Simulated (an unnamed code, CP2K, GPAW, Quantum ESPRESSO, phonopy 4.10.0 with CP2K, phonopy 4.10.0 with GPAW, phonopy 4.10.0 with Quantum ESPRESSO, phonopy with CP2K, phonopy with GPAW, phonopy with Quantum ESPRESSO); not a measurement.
# GeTe3Pb (Pm-3m): zone-centre modes from displaced atoms

Aim: the zone-centre modes of GeTe3Pb (Pm-3m) from the forces on displaced atoms, in more than one program.

Main program and level: unnamed code; DFT LDA, scalar-relativistic, plane waves, PAW (first level).

Most raw output is cut from this account.

The structure was built from a prototype and need not be the compound's stable phase.

### 1. The starting structure

The structure is cubic, space group Pm-3m (No. 221). Conventional cell: a = 5.316 Å, b = 5.316 Å, c = 5.316 Å, α = 90.00°, β = 90.00°, γ = 90.00°. Nearest to Pb lie 12 Te at 3.76 Å. Nearest to Ge lie 6 Te at 2.66 Å. Te has 2 Ge at 2.66 Å nearest. Farther neighbours and most contacts between anions are not listed.

### 2. A first look

A cheap run with smearing and empty bands tells whether the crystal has a gap, which sets the smearing width and the k meshes later on.

File input.yaml:

```yaml
crystal:
  lattice:
    - [5.3156, 0.0, 0.0]
    - [0.0, 5.3156, 0.0]
    - [0.0, 0.0, 5.3156]
  atoms:
    - { symbol: Pb, position: [0.0, 0.0, 0.0] }
    - { symbol: Ge, position: [0.5, 0.5, 0.5] }
    - { symbol: Te, position: [0.5, 0.5, 0.0] }
    - { symbol: Te, position: [0.5, 0.0, 0.5] }
    - { symbol: Te, position: [0.0, 0.5, 0.5] }
kpoints:
  mp_grid: { grid: [4, 4, 4] }
hamiltonian:
  xc: lda
scf:
  occupations: { method: gaussian, width: 0.1 }
output:
  forces: true
  stress: true
  eigenvalues: true
```

Launch:

```sh
$ dft run input.yaml --threads 2 --pin off --max-ram 5120MiB --backend cpu --events-out ev --progress --plain --runs-dir out
```

Run time: 2.3 s. Hardware: 2 threads of Arm Neoverse V1, shared host; peak memory 0.43 GiB; 4.3 s of CPU time.

Numbers from this step:

* pressure: 0.4596 GPa
* volume per atom: 30.04 Å³
* gap on the k-mesh: 0 eV

No gap opens on this mesh, so smearing is kept; the start stands at 0.46 GPa.

### 3. Relaxation

Harmonic phonons need atoms free of forces, and the cell at zero pressure is wanted, so the reference level first brings cell and atoms to rest.

input.yaml, as its differences from that of step 2:

```diff
@@ -12,3 +12,3 @@
 kpoints:
-  mp_grid: { grid: [4, 4, 4] }
+  mp_grid: { grid: [6, 6, 6] }
 hamiltonian:
@@ -21 +21,10 @@
   eigenvalues: true
+  write_density: true
+  write_potential: true
+  elf: true
+  volumetric_format: npy
+relax:
+  adjacent_minimum: "off"
+  f_tol: 0.005
+  max_steps: 80
+  cell: { stress_tol: 0.05 }
```

Run time: 14 s. Hardware: 2 threads; peak memory 0.48 GiB; 28 s of CPU time.

Little changed from the start: no atom moved by 0.005 Å and no cell edge by 0.1 %.

Worked out from the results:

```
pressure        : -0.01732 GPa
volume per atom : 30.10 Å³
```

### 4. Tight relaxation

Linear response wants forces and stress near zero, so the relaxation is tightened. Mesh or smearing change with it, which can move the cell a little.

File input.yaml:

```yaml
crystal:
  lattice:
    - [5.3191830559, 0.0, 0.0]
    - [0.0, 5.3191830559, 0.0]
    - [0.0, 0.0, 5.3191830559]
  atoms:
    - { symbol: Pb, position: [0.0, 0.0, 0.0] }
    - { symbol: Ge, position: [0.5, 0.5, 0.5] }
    - { symbol: Te, position: [0.5, 0.5, 0.0] }
    - { symbol: Te, position: [0.5, 0.0, 0.5] }
    - { symbol: Te, position: [0.0, 0.5, 0.5] }
kpoints:
  mp_grid: { grid: [6, 6, 6] }
hamiltonian:
  xc: lda
scf:
  occupations: { method: methfessel_paxton, width: 0.15 }
output:
  forces: true
  stress: true
  eigenvalues: true
relax:
  adjacent_minimum: "off"
  f_tol: 0.001
  max_steps: 60
  cell: { stress_tol: 0.01 }
```

The job ended after 13 s (2 threads; peak memory 0.49 GiB).

Little changed from the start: no atom moved by 0.005 Å and no cell edge by 0.1 %.

Worked out from the results:

- pressure: 0.003788 GPa
- volume per atom: 30.09 Å³

The pressure is down to 0.004 GPa, small enough for phonons.

### 5. Reference phonons by linear response

Linear response needs no supercell and no finite shift, so it serves as the reference.

File input.yaml:

```yaml
crystal:
  lattice:
    - [5.3183740234, 0.0, 0.0]
    - [0.0, 5.3183740234, 0.0]
    - [0.0, 0.0, 5.3183740234]
  atoms:
    - { symbol: Pb, position: [0.0, 0.0, 0.0] }
    - { symbol: Ge, position: [0.5, 0.5, 0.5] }
    - { symbol: Te, position: [0.5, 0.5, 0.0] }
    - { symbol: Te, position: [0.5, 0.0, 0.5] }
    - { symbol: Te, position: [0.0, 0.5, 0.5] }
kpoints:
  mp_grid: { grid: [6, 6, 6] }
hamiltonian:
  xc: lda
scf:
  occupations: { method: fermi_dirac, width: 0.1 }
output:
  eigenvalues: true
phonons:
  method: dfpt
```

Elapsed: 2 min, on 2 threads; peak memory 1.7 GiB.

Worked out from the results:

```
sum-rule residual before enforcement             : 9.64e-5 eV/Å²
highest optical zone-centre mode (no LO-TO term) : 180.9 cm⁻¹
lowest optical zone-centre mode                  : -71.15 cm⁻¹
```

No LO-TO term; unit eigenvectors of the mass-weighted matrix. Modes at Γ, with each element's share of the kinetic energy (negative means imaginary):

| mode | frequency (cm⁻¹) | symmetry | Pb % | Ge % | Te % |
| --- | --- | --- | --- | --- | --- |
| 1 | -71.1 | T1u | 39 | 7 | 54 |
| 2 | -71.1 | T1u | 39 | 7 | 54 |
| 3 | -71.1 | T1u | 39 | 7 | 54 |
| 4 | -44.4 | T2u | 0 | 0 | 100 |
| 5 | -44.4 | T2u | 0 | 0 | 100 |
| 6 | -44.4 | T2u | 0 | 0 | 100 |
| 7 | -34.4 | T1u | 30 | 42 | 28 |
| 8 | -34.4 | T1u | 30 | 42 | 28 |
| 9 | -34.4 | T1u | 30 | 42 | 28 |
| 10 | 0.0 | T1u | 31 | 11 | 58 |
| 11 | 0.0 | T1u | 31 | 11 | 58 |
| 12 | 0.0 | T1u | 31 | 11 | 58 |
| 13 | 180.9 | T1u | 0 | 40 | 60 |
| 14 | 180.9 | T1u | 0 | 40 | 60 |
| 15 | 180.9 | T1u | 0 | 40 | 60 |

Displacements in mode 1 (-71.1 cm⁻¹), the largest set to 1:
```
Pb1  0.94  0.27  0.21
Ge2  0.67  0.20  0.15
Te3 -1.00 -0.29  0.02
Te4 -1.00  0.03 -0.23
Te5  0.09 -0.29 -0.23
```

Displacements in mode 15 (180.9 cm⁻¹), the largest set to 1:
```
Pb1 -0.01  0.00  0.00
Ge2 -1.00  0.00  0.00
Te3 -0.16  0.00  0.00
Te4 -0.16  0.00  0.00
Te5  0.90  0.00  0.00
```

The lowest optical mode at Γ is imaginary, 71i cm⁻¹.

### 6. Displaced cells, Quantum ESPRESSO LDA

At the zone centre all cells move alike, so single atoms of the unit cell are moved, by 0.02 Å along the few directions that symmetry leaves unlike. Plane waves with GBRV ultrasoft potentials: the basis doesn't move with the atoms and converges with the cutoff.

This step: DFT LDA, plane waves, GBRV ultrasoft pseudopotentials (Quantum ESPRESSO 7.5).

File forces.py:

```python
import os
import numpy as np
from ase.io import read, write
from ase.calculators.espresso import Espresso, EspressoProfile
from glob import glob

def calculator(label):
    return Espresso(profile=EspressoProfile(command='mpirun -n 2 pw.x -nk 2', pseudo_dir=os.path.abspath('pseudo')), directory=label,
                    pseudopotentials={'Pb': 'Pb.upf', 'Ge': 'Ge.upf', 'Te': 'Te.upf'}, kpts=(6, 6, 6),
                    input_data=dict(ecutwfc=45.0, ecutrho=270.0, occupations='smearing', smearing='fd', degauss=0.00735, conv_thr=1e-10,
                                    mixing_beta=0.7, electron_maxstep=200, tprnfor=True, tstress=False))

forces = []
for name in sorted(glob('POSCAR-*')):
    atoms = read(name, format='vasp')
    atoms.calc = calculator(name.replace('POSCAR', 'disp'))
    forces.append(atoms.get_forces())
    print(name, 'energy', round(atoms.get_potential_energy(), 6), 'eV  largest force', round(float(abs(forces[-1]).max()), 5), 'eV/A', flush=True)
np.save('forces.npy', np.array(forces))
```

File POSCAR:

```
Pb Ge Te
 1.0000000000000000
     5.3183740233895307   -0.0000000000000000    0.0000000000000000
    -0.0000000000000000    5.3183740233895307    0.0000000000000000
     0.0000000000000000    0.0000000000000000    5.3183740233895307
 Pb  Ge  Te 
   1   1   3
Direct
 -0.0000000000000000  0.0000000000000000  0.0000000000000000
  0.4999999999999999  0.4999999999999999  0.4999999999999999
  0.4999999999999999  0.4999999999999999  0.0000000000000000
  0.4999999999999999 -0.0000000000000000  0.4999999999999999
  0.0000000000000000  0.4999999999999999  0.4999999999999999
```

File displace.py:

```python
import phonopy
from phonopy.interface.calculator import read_crystal_structure, write_supercells_with_displacements

cell, info = read_crystal_structure('POSCAR', interface_mode='vasp')
ph = phonopy.Phonopy(cell, supercell_matrix=[1, 1, 1], primitive_matrix='P')
ph.generate_displacements(distance=0.02)
write_supercells_with_displacements('vasp', ph.supercell, ph.supercells_with_displacements)
ph.save('phonopy_disp.yaml')
print(len(ph.supercells_with_displacements), 'displaced supercells of', len(ph.supercell), 'atoms')
```

Launch:

```sh
$ python displace.py
$ python forces.py
```

The largest force components lie between 0.036 and 0.12 eV/Å.

### 7. From forces to phonons, Quantum ESPRESSO LDA

Forces over shifts give the constants, symmetry fills in the rest, and the drift of the forces is removed so that the acoustic modes vanish at Γ.

File phonons.py:

```python
import numpy as np
import phonopy

ph = phonopy.load('phonopy_disp.yaml', produce_fc=False, is_nac=False)
f = np.load('forces.npy')
ph.forces = f - f.mean(axis=1, keepdims=True)
ph.produce_force_constants()
ph.symmetrize_force_constants()
ph.run_qpoints([[0, 0, 0]])
print('THz', np.round(ph.qpoints.frequencies[0], 3))
ph.set_irreps([0, 0, 0], degeneracy_tolerance=0.05)
ph.show_irreps()
```

Launch:

```sh
$ python phonons.py
```

Numbers from this step:

```yaml
highest_optical_zone_centre_mode_no_lo_to_term: 184.1 cm⁻¹
lowest_optical_zone_centre_mode: -72.61 cm⁻¹
```

No LO-TO term; unit eigenvectors of the mass-weighted matrix. Modes at Γ, with each element's share of the kinetic energy (negative means imaginary):

| mode | frequency (cm⁻¹) | symmetry | Pb % | Ge % | Te % |
| --- | --- | --- | --- | --- | --- |
| 1 | -72.6 | T1u | 35 | 9 | 56 |
| 2 | -72.6 | T1u | 35 | 9 | 56 |
| 3 | -72.6 | T1u | 35 | 9 | 56 |
| 4 | -46.1 | T2u | 0 | 0 | 100 |
| 5 | -46.1 | T2u | 0 | 0 | 100 |
| 6 | -46.1 | T2u | 0 | 0 | 100 |
| 7 | -37.6 | T1u | 33 | 40 | 26 |
| 8 | -37.6 | T1u | 33 | 40 | 26 |
| 9 | -37.6 | T1u | 33 | 40 | 26 |
| 10 | 0.0 | T1u | 31 | 11 | 58 |
| 11 | 0.0 | T1u | 31 | 11 | 58 |
| 12 | 0.0 | T1u | 31 | 11 | 58 |
| 13 | 184.1 | T1u | 0 | 40 | 60 |
| 14 | 184.1 | T1u | 0 | 40 | 60 |
| 15 | 184.1 | T1u | 0 | 40 | 60 |

The highest optical mode goes from 181 cm⁻¹ in the first level to 184 cm⁻¹ in the same cell.

### 8. The two compared: unnamed-code LDA and Quantum ESPRESSO LDA GBRV ultrasoft 45

Both runs label their modes, so like is set beside like.

Worked out from the results:

```yaml
root_mean_square_difference: 2.53 cm⁻¹
largest_difference: 3.2 cm⁻¹
```

Optical modes, paired by symmetry label. Frequencies side by side, by row:

| q (reciprocal lattice) | mode | unnamed-code LDA (cm⁻¹) | Quantum ESPRESSO LDA GBRV ultrasoft 45 (cm⁻¹) |
| --- | --- | --- | --- |
| 0 0 0 | 1 | -71.1 | -72.6 |
| 0 0 0 | 2 | -71.1 | -72.6 |
| 0 0 0 | 3 | -71.1 | -72.6 |
| 0 0 0 | 4 | -44.4 | -46.1 |
| 0 0 0 | 5 | -44.4 | -46.1 |
| 0 0 0 | 6 | -44.4 | -46.1 |
| 0 0 0 | 7 | -34.4 | -37.6 |
| 0 0 0 | 8 | -34.4 | -37.6 |
| 0 0 0 | 9 | -34.4 | -37.6 |
| 0 0 0 | 13 | 180.9 | 184.1 |
| 0 0 0 | 14 | 180.9 | 184.1 |
| 0 0 0 | 15 | 180.9 | 184.1 |

The largest difference on the solved modes is 3.2 cm⁻¹, 1.8 % of the first level's highest frequency, on a mode that goes from 34i to 38i cm⁻¹.

### 9. Forces on displaced atoms, CP2K LDA DZVP-MOLOPT-SR-GTH

Gaussian orbitals (DZVP-MOLOPT-SR-GTH) carry the states and a plane-wave grid the density; both limit the forces.

This step: DFT LDA, Gaussian and plane waves, DZVP-MOLOPT-SR-GTH basis, GTH pseudopotentials (CP2K 2026.2).

File forces.py:

```python
import os
import numpy as np
from ase.io import read, write
from ase.units import Rydberg
from ase.calculators.cp2k import CP2K
from glob import glob

INP = '''&FORCE_EVAL
 &DFT
  &XC
   &XC_FUNCTIONAL PADE
   &END
  &END
  &MGRID
   REL_CUTOFF 60
  &END
  &QS
   EPS_DEFAULT 1E-12
  &END
  &KPOINTS
   SCHEME MONKHORST-PACK 6 6 6
   GAMMA_CENTERED T
  &END
  &SCF
   EPS_SCF 2E-8
   SCF_GUESS ATOMIC
   ADDED_MOS 10
   &DIAGONALIZATION
   &END
   &MIXING
    METHOD BROYDEN_MIXING
    ALPHA 0.2
    NBUFFER 10
   &END
   &SMEAR
    METHOD FERMI_DIRAC
    ELECTRONIC_TEMPERATURE 1160
   &END
  &END
 &END
&END'''

def calculator(label):
    return CP2K(command='mpirun -n 2 cp2k.psmp -s', label=label, xc=None, basis_set='DZVP-MOLOPT-SR-GTH', basis_set_file='BASIS_MOLOPT',
                potential_file='GTH_POTENTIALS', pseudo_potential='GTH-PADE', cutoff=400 * Rydberg, max_scf=200,
                stress_tensor=False, print_level='MEDIUM', inp=INP)

forces = []
for name in sorted(glob('POSCAR-*')):
    atoms = read(name, format='vasp')
    atoms.calc = calculator(name.replace('POSCAR', 'disp'))
    forces.append(atoms.get_forces())
    print(name, 'energy', round(atoms.get_potential_energy(), 6), 'eV  largest force', round(float(abs(forces[-1]).max()), 5), 'eV/A', flush=True)
    atoms.calc.close()
np.save('forces.npy', np.array(forces))
```

POSCAR is that of step 6.

displace.py is that of step 6.

Launch:

```sh
$ python displace.py
$ python forces.py
```

The largest force components lie between 0.037 and 0.11 eV/Å.

### 10. From forces to phonons, CP2K LDA DZVP-MOLOPT-SR-GTH

phonons.py is that of step 7.

Launch:

```sh
$ python phonons.py
```

Numbers from this step:

* highest optical zone-centre mode (no LO-TO term): 171.1 cm⁻¹
* lowest optical zone-centre mode: -75.09 cm⁻¹

No LO-TO term; unit eigenvectors of the mass-weighted matrix. Modes at Γ, with each element's share of the kinetic energy (negative means imaginary):

| mode | frequency (cm⁻¹) | symmetry | Pb % | Ge % | Te % |
| --- | --- | --- | --- | --- | --- |
| 1 | -75.1 | T1u | 32 | 13 | 55 |
| 2 | -75.1 | T1u | 32 | 13 | 55 |
| 3 | -75.1 | T1u | 32 | 13 | 55 |
| 4 | -45.0 | T2u | 0 | 0 | 100 |
| 5 | -45.0 | T2u | 0 | 0 | 100 |
| 6 | -45.0 | T2u | 0 | 0 | 100 |
| 7 | -40.7 | T1u | 37 | 42 | 21 |
| 8 | -40.7 | T1u | 37 | 42 | 21 |
| 9 | -40.7 | T1u | 37 | 42 | 21 |
| 10 | 0.0 | T1u | 31 | 11 | 58 |
| 11 | 0.0 | T1u | 31 | 11 | 58 |
| 12 | 0.0 | T1u | 31 | 11 | 58 |
| 13 | 171.1 | T1u | 0 | 34 | 66 |
| 14 | 171.1 | T1u | 0 | 34 | 66 |
| 15 | 171.1 | T1u | 0 | 34 | 66 |

The highest optical mode goes from 181 cm⁻¹ in the first level to 171 cm⁻¹ in the same cell.

### 11. The two compared: unnamed-code LDA and CP2K LDA DZVP-MOLOPT-SR-GTH 400

Numbers from this step:

```yaml
root_mean_square_difference: 6.17 cm⁻¹
largest_difference: 9.8 cm⁻¹
```

Optical modes, paired by symmetry label. Frequencies side by side, by row:

| q (reciprocal lattice) | mode | unnamed-code LDA (cm⁻¹) | CP2K LDA DZVP-MOLOPT-SR-GTH 400 (cm⁻¹) |
| --- | --- | --- | --- |
| 0 0 0 | 1 | -71.1 | -75.1 |
| 0 0 0 | 2 | -71.1 | -75.1 |
| 0 0 0 | 3 | -71.1 | -75.1 |
| 0 0 0 | 4 | -44.4 | -45 |
| 0 0 0 | 5 | -44.4 | -45 |
| 0 0 0 | 6 | -44.4 | -45 |
| 0 0 0 | 7 | -34.4 | -40.7 |
| 0 0 0 | 8 | -34.4 | -40.7 |
| 0 0 0 | 9 | -34.4 | -40.7 |
| 0 0 0 | 13 | 180.9 | 171.1 |
| 0 0 0 | 14 | 180.9 | 171.1 |
| 0 0 0 | 15 | 180.9 | 171.1 |

The largest difference on the solved modes is 9.8 cm⁻¹, 5.4 % of the first level's highest frequency, on a mode that goes from 181 to 171 cm⁻¹.

### 12. Forces on displaced atoms, GPAW LDA szp(dzp)

Atomic orbitals (szp(dzp)) on a grid make a smaller and less complete basis than plane waves.

This step: DFT LDA, scalar-relativistic, numerical atomic orbitals (szp(dzp)), GPAW PAW setups (GPAW 26.7.0).

File forces.py:

```python
import os
import numpy as np
from ase.io import read, write
from gpaw import GPAW, FermiDirac
from glob import glob
from ase.parallel import parprint, world

def calculator(label):
    return GPAW(mode='lcao', basis='szp(dzp)', h=0.18, xc='LDA', kpts={'size': (6, 6, 6), 'gamma': True},
                occupations=FermiDirac(0.1), convergence={'density': 1e-7}, maxiter=200, txt=label + '.txt')

forces = []
for name in sorted(glob('POSCAR-*')):
    atoms = read(name, format='vasp')
    atoms.calc = calculator(name.replace('POSCAR', 'disp'))
    forces.append(atoms.get_forces())
    parprint(name, 'energy', round(atoms.get_potential_energy(), 6), 'eV  largest force', round(float(abs(forces[-1]).max()), 5), 'eV/A', flush=True)
if world.rank == 0:
    np.save('forces.npy', np.array(forces))
```

POSCAR is that of step 9.

displace.py is that of step 9.

Launch:

```sh
$ python displace.py
$ mpirun -n 2 gpaw python forces.py
```

The largest force components lie between 0.044 and 0.16 eV/Å.

### 13. Force constants by phonopy, GPAW LDA szp(dzp)

phonons.py is that of step 10.

Launch:

```sh
$ python phonons.py
```

Worked out from the results:

* highest optical zone-centre mode (no LO-TO term): 213.5 cm⁻¹
* lowest optical zone-centre mode: -75.94 cm⁻¹

No LO-TO term; unit eigenvectors of the mass-weighted matrix. Modes at Γ, with each element's share of the kinetic energy (negative means imaginary):

| mode | frequency (cm⁻¹) | symmetry | Pb % | Ge % | Te % |
| --- | --- | --- | --- | --- | --- |
| 1 | -75.9 | T1u | 38 | 7 | 55 |
| 2 | -75.9 | T1u | 38 | 7 | 55 |
| 3 | -75.9 | T1u | 38 | 7 | 55 |
| 4 | -42.8 | T2u | 0 | 0 | 100 |
| 5 | -42.8 | T2u | 0 | 0 | 100 |
| 6 | -42.8 | T2u | 0 | 0 | 100 |
| 7 | -37.1 | T1u | 31 | 39 | 30 |
| 8 | -37.1 | T1u | 31 | 39 | 30 |
| 9 | -37.1 | T1u | 31 | 39 | 30 |
| 10 | 0.0 | T1u | 31 | 11 | 58 |
| 11 | 0.0 | T1u | 31 | 11 | 58 |
| 12 | 0.0 | T1u | 31 | 11 | 58 |
| 13 | 213.5 | T1u | 0 | 43 | 57 |
| 14 | 213.5 | T1u | 0 | 43 | 57 |
| 15 | 213.5 | T1u | 0 | 43 | 57 |

The highest optical mode goes from 181 cm⁻¹ in the first level to 214 cm⁻¹ in the same cell.

### 14. Side by side: unnamed-code LDA and GPAW LDA szp(dzp)

Numbers from this step:

* root-mean-square difference: 16.55 cm⁻¹
* largest difference: 32.6 cm⁻¹

Optical modes, paired by symmetry label. Frequencies side by side, by row:

| q (reciprocal lattice) | mode | unnamed-code LDA (cm⁻¹) | GPAW LDA szp(dzp) (cm⁻¹) |
| --- | --- | --- | --- |
| 0 0 0 | 1 | -71.1 | -75.9 |
| 0 0 0 | 2 | -71.1 | -75.9 |
| 0 0 0 | 3 | -71.1 | -75.9 |
| 0 0 0 | 4 | -44.4 | -42.8 |
| 0 0 0 | 5 | -44.4 | -42.8 |
| 0 0 0 | 6 | -44.4 | -42.8 |
| 0 0 0 | 7 | -34.4 | -37.1 |
| 0 0 0 | 8 | -34.4 | -37.1 |
| 0 0 0 | 9 | -34.4 | -37.1 |
| 0 0 0 | 13 | 180.9 | 213.5 |
| 0 0 0 | 14 | 180.9 | 213.5 |
| 0 0 0 | 15 | 180.9 | 213.5 |

The largest difference on the solved modes is 32.6 cm⁻¹, 18 % of the first level's highest frequency, on a mode that goes from 181 to 214 cm⁻¹.

### 15. All levels side by side

Results are set side by side.

Optical modes at the zone centre, no LO-TO term. Levels:

| level | volume (Å³/atom) | highest (cm⁻¹) | median (cm⁻¹) | lowest optical (cm⁻¹) | imaginary modes | CPU time (s) |
| --- | --- | --- | --- | --- | --- | --- |
| unnamed-code LDA | 30.09 | 180.9 | -39.4 | -71.2 | 9 | 234.6 |
| Quantum ESPRESSO LDA GBRV ultrasoft 45 | 30.09 | 184.1 | -41.9 | -72.6 | 9 | – |
| CP2K LDA DZVP-MOLOPT-SR-GTH 400 | 30.09 | 171.1 | -42.9 | -75.1 | 9 | – |
| GPAW LDA szp(dzp) | 30.09 | 213.5 | -40 | -75.9 | 9 | – |

The highest mode spans 171.1 to 213.5 cm⁻¹ over the rows.

### 16. Outcome

| Quantity | Value |
| --- | --- |
| space group after relaxation | Pm-3m |
| volume per atom | 30.1 Å³ |
| highest and lowest optical mode, unnamed-code LDA | 181 and -71 cm⁻¹ |
| highest and lowest optical mode, Quantum ESPRESSO LDA GBRV ultrasoft 45 | 184 and -73 cm⁻¹ |
| highest and lowest optical mode, CP2K LDA DZVP-MOLOPT-SR-GTH 400 | 171 and -75 cm⁻¹ |
| highest and lowest optical mode, GPAW LDA szp(dzp) | 214 and -76 cm⁻¹ |
| highest optical zone-centre mode (no LO-TO term) (first level) | 180.9 cm⁻¹ |

What this shows: With unnamed-code LDA the optical modes of GeTe3Pb at the zone centre run from 71i to 181 cm⁻¹, so the structure is a saddle point at this level. In the first level's cell, Quantum ESPRESSO LDA GBRV ultrasoft 45 misses unnamed-code LDA by 1.4 %, and GPAW LDA szp(dzp), the farthest, misses it by 9.1 % of its highest frequency (root mean square). Of the further levels Quantum ESPRESSO LDA GBRV ultrasoft 45 and CP2K LDA DZVP-MOLOPT-SR-GTH 400 stand closest, 3.8 % apart by the same measure. Imaginary modes count as negative numbers here; near zero a small change of the force constants moves a frequency far, so these shares overstate differences in soft modes and another measure could rank the levels otherwise. Every level has imaginary modes at the zone centre, so this structure is a saddle point. These are harmonic frequencies at zero temperature: anharmonic shifts and linewidths and thermal expansion are left out. Spin-orbit coupling is left out, which can matter for the heavy elements here. The functional closes or nearly closes the gap here, so the crystal was run with smearing as for a metal, whatever it is in nature. The structure is a hypothetical one, built on a prototype. The electrons are smeared by 0.0999611 and 0.1 eV in the forces, which acts like an electron temperature; in a metal or semimetal, modes can move by several per cent with it and with the k mesh.

[Host names and launcher messages were left out of these logs when they were recorded.]

[Logs are printed without paths, hosts, clocks, repeated set-up lines and the standing remarks that a program may print on its own settings, such as how far it seeks lower states.]

[Hosts, paths, dates, database ids (printed as entryN), source tags and the programs' standing remarks are cut or masked in the printed files.]
